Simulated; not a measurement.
# Band gap of ZrSeS (1T monolayer) from density functionals to GW, part 2 of 2

Wanted: a ladder of band gaps for ZrSeS (1T monolayer), from density functionals to G0W0.

Density functionals, hybrids and G0W0, plane waves, PAW. Known limits of the many-body steps: finite bands, screening cutoff and k mesh; no spin-orbit coupling in G0W0.

So far. Step 4 (HSE06 on the 6×6×1 mesh): Over mesh and listed points the gap is 1.229 eV, from k = Γ to k = (0.500, 0.000, 0.000). The least direct gap found is 2.004 eV, at k = Γ. HSE06 against PBEsol: 1.229 − 0.481 = +0.748 eV, with the same mesh, files and cutoff, and both edges at the same k points. Step 5 (G0W0@PBEsol, 6×6×1 mesh, 501 empty bands, screening to …): Over 6 of 7 irreducible mesh points the G0W0 gap is 1.355 eV, from k = Γ to k = (0.000, -0.500, 0.000).

In doubt: masses and optical values from hybrid runs of this build are listed as unsure, which bears on the screening that GW takes from such a start.

## 6. G0W0@HSE06, 6×6×1 mesh, 232 empty bands, screening to 45 eV, PAW set soft_1 files

This step: G0W0 on HSE06, plane waves, PAW; PAW set soft_1.

Input file input.yaml:

```yaml
crystal:
  lattice:
    - [3.6593573383, 0.0, 0.0]
    - [-1.8296786691, 3.1690964165, 0.0]
    - [0.0, 0.0, 29.3]
  atoms:
    - { symbol: Zr, position: [0.0, 0.0, 0.5040605163] }
    - { symbol: S, position: [0.3333333333, 0.6666666667, 0.5518313678] }
    - { symbol: Se, position: [0.6666666667, 0.3333333333, 0.4481686322] }
  periodic: [true, true, false]
kpoints:
  mp_grid: { grid: [6, 6, 1] }
hamiltonian:
  xc: hse06
  pseudopotentials: { kind: paw, paw: { folder: soft_1 } }
scf:
  occupations: { method: fixed }
gw:
  n_empty_bands: 232
  ecut_chi: 45
  qp_bands: [v2, c2]
  qp_kpoints: band_edges
  screening: { model: contour_deformation }
```

On the command line:

```bash
$ dft run input.yaml --threads 4 --pin off --max-ram 17510MiB --backend cpu --events-out ev --progress --plain --runs-dir out
```

Numbers of over 12 decimals in the logs are rounded to 6 here.

What it wrote:

```text
[...]
Crystal: 3 atoms, lattice volume = 339.788 Å³
Basis set: ecut = 420 eV, 6577 PW (Γ)
Bands: 21, of which v1, the nominal top of the filled ones, is band 17 counted from 1 (16 counted from 0)
Symmetry: 6 space group operations
[...]
k-points: 7 of 36 (time reversal used)
[...]
1    18     -4.3054    -9.9296    -4.0000   -14.5955  0.7493    -3.6240    -3.6394  root
     1    19     -3.3965   -10.5977    -4.3357   -15.6160  0.7341    -2.6945    -2.7139  root
[...]
6    16     -8.6363   -17.6220     2.2517   -15.4434  0.7173    -8.5633    -8.5631  root
     6    17     -8.6114   -17.5853     2.4993   -15.1104  0.7214    -8.5870    -8.5869  root
     6    18     -3.3177    -9.6371    -4.7059   -14.9668  0.7352    -2.6771    -2.6939  root
     6    19     -2.8315   -10.3662    -4.5295   -15.5564  0.7221    -2.1549    -2.1707  root
[key lines of the parts left out:]
Free energy (F): -10563.980364 eV
Fermi energy:    -6.253329 eV
```

It took 5.6 min on 4 threads of Arm Neoverse V1, shared host; peak memory 4.8 GiB.

Numbers from this step:

| Item | Value |
| --- | --- |
| bands summed | 249 |
| plane waves in the screening matrix | 201 |
| G0W0 gap over the corrected points | 1.757 eV |
| k of the valence top | 0, 0, 0 |
| k of the conduction bottom | 0, -0.5, 0 |
| starting gap on the mesh | 1.229 eV |
| Z at the valence top | 0.7581 |
| Z at the conduction bottom | 0.7555 |
| least direct G0W0 gap over the corrected points | 2.588 eV |

Over 6 of 7 irreducible mesh points the G0W0 gap is 1.757 eV, from k = Γ to k = (0.000, -0.500, 0.000). The HSE06 gap of this run on the mesh is 1.229 eV. The two states that bound the G0W0 gap lie that far apart at the start, so the correction of the gap is 1.757 − 1.229 = +0.528 eV. G0W0@HSE06 against G0W0@PBEsol with 518 bands: 1.757 − 1.355 = +0.402 eV. The runs also differ in empty bands (501 and 232) and screening cutoff (eV) (75.0 and 45), so how much of this comes from the start alone is not known.

## 7. The ladder

Each gap is the least one over the points named; times are wall times on shared hosts, not benchmarks. A G0W0 time includes the run's own self-consistent start. Runs with listed points see these and the mesh alone, so an edge that moves elsewhere is missed. Rows marked * are further runs, not shown as steps, whose inputs differ from the G0W0 step on the same start in the columns given; solver thresholds can differ too. Symmetry makes (0.500, 0.000, 0.000) and (0.000, -0.500, 0.000) one point.

```
       level   mesh       files, cutoff  bands summed, screening                          points  gap (eV)  valence top       conduction bottom  least direct gap (eV)     time
      PBEsol  6×6×1  soft_1 PAW, 420 eV                        -                   mesh and path     0.481            Γ   (0.500, 0.000, 0.000)                  1.165    6.8 s
  PBEsol+SOC  6×6×1  soft_1 PAW, 420 eV                        -          mesh and listed points     0.366            Γ   (0.500, 0.000, 0.000)                  1.047     17 s
       HSE06  6×6×1  soft_1 PAW, 420 eV                        -          mesh and listed points     1.229            Γ   (0.500, 0.000, 0.000)                  2.004     91 s
G0W0@PBEsol*  6×6×1  soft_1 PAW, 420 eV               219, 41 eV  6 of 7 irreducible mesh points     1.267            Γ  (0.000, -0.500, 0.000)                  2.088     72 s
 G0W0@PBEsol  6×6×1  soft_1 PAW, 420 eV               518, 75 eV  6 of 7 irreducible mesh points     1.355            Γ  (0.000, -0.500, 0.000)                  2.164  7.5 min
  G0W0@HSE06  6×6×1  soft_1 PAW, 420 eV               249, 45 eV  6 of 7 irreducible mesh points     1.757            Γ  (0.000, -0.500, 0.000)                  2.588  5.6 min
```

## 8. What came out

```json
{
  "PBEsol, over mesh and path": "0.481 eV",
  "PBEsol+SOC, over mesh and listed points": "0.366 eV",
  "HSE06, over mesh and listed points": "1.229 eV",
  "G0W0@PBEsol (518 bands, 6×6×1), over 6 of 7 irreducible mesh points": "1.355 eV",
  "G0W0@HSE06, over 6 of 7 irreducible mesh points": "1.757 eV",
  "known limits": "finite bands, screening cutoff and k mesh; no spin-orbit coupling in G0W0"
}
```

In words: The rows run from 0.366 eV (PBEsol+SOC) to 1.757 eV (G0W0@HSE06). They differ in bands and screening cutoff of G0W0 and the points over which the gap was sought as well as in level, so only pairs that share these are like for like. PBEsol+SOC against PBEsol: 0.366 − 0.481 = −0.115 eV, with the same mesh, set of files (read in its fully relativistic form for the spin-orbit run) and cutoff, and both edges at the same k points. The spin-orbit run sees mesh and listed points alone, so its gap is an upper bound: the coupling can move an edge off these points, the more so as this crystal has no centre of inversion, and the change over the zone, its sign included where it is small, is not known. HSE06 against PBEsol: 1.229 − 0.481 = +0.748 eV, with the same mesh, files and cutoff, and both edges at the same k points. G0W0@PBEsol (518 bands, 6×6×1) moves the gap of its own start on the mesh by 1.355 − 0.480 = +0.875 eV, between the same two levels. Both edges that PBEsol shows over mesh and path lie at k points where levels were corrected. Levels at other points were not corrected, so a lower G0W0 gap elsewhere in the zone is not ruled out. G0W0@HSE06 moves the gap of its own start on the mesh by 1.757 − 1.229 = +0.528 eV, between the same two levels. Both edges that HSE06 shows over mesh and listed points lie at k points where levels were corrected. Levels at other points were not corrected, so a lower G0W0 gap elsewhere in the zone is not ruled out. What spin-orbit coupling does to the G0W0 levels was not computed, so no sum with the G0W0 gap is formed. For G0W0@PBEsol: from 219 bands and 41 eV to 518 bands and 75 eV the gap moves by 1.355 − 1.267 = +0.088 eV; bands and screening cutoff rise together, so their parts are not told apart. Two runs can't test a law of convergence, so the limit is not known. The other G0W0 rows are shown at one basis each (249 bands), so their distance from the limit is not known here. The G0W0 runs are scalar-relativistic. No pair of G0W0 runs that differ in the mesh alone is shown (6×6×1 is a supercell whose nearest images lie 22 Å apart), so the error from the mesh is not known here. G0W0 is shown with one set of atomic data (soft_1 PAW), so the error from the files is not known here.

[Paths, hosts, dates, memory and timing lines, banners, echoed tables and standing remarks are left out of the program output.]

[Logs are printed without paths, hosts, clocks, repeated set-up lines and the standing remarks that a program may print on its own settings, such as how far it seeks lower states.]

[Runs of the session that timed out or met a known fault of the program may be left out.]

[Cells called generated may have been cut or substituted from an entry of the Crystallography Open Database or the Materials Project.]

[Hosts, paths, dates, database ids (printed as entryN), source tags and the programs' standing remarks are cut or masked in the printed files.]
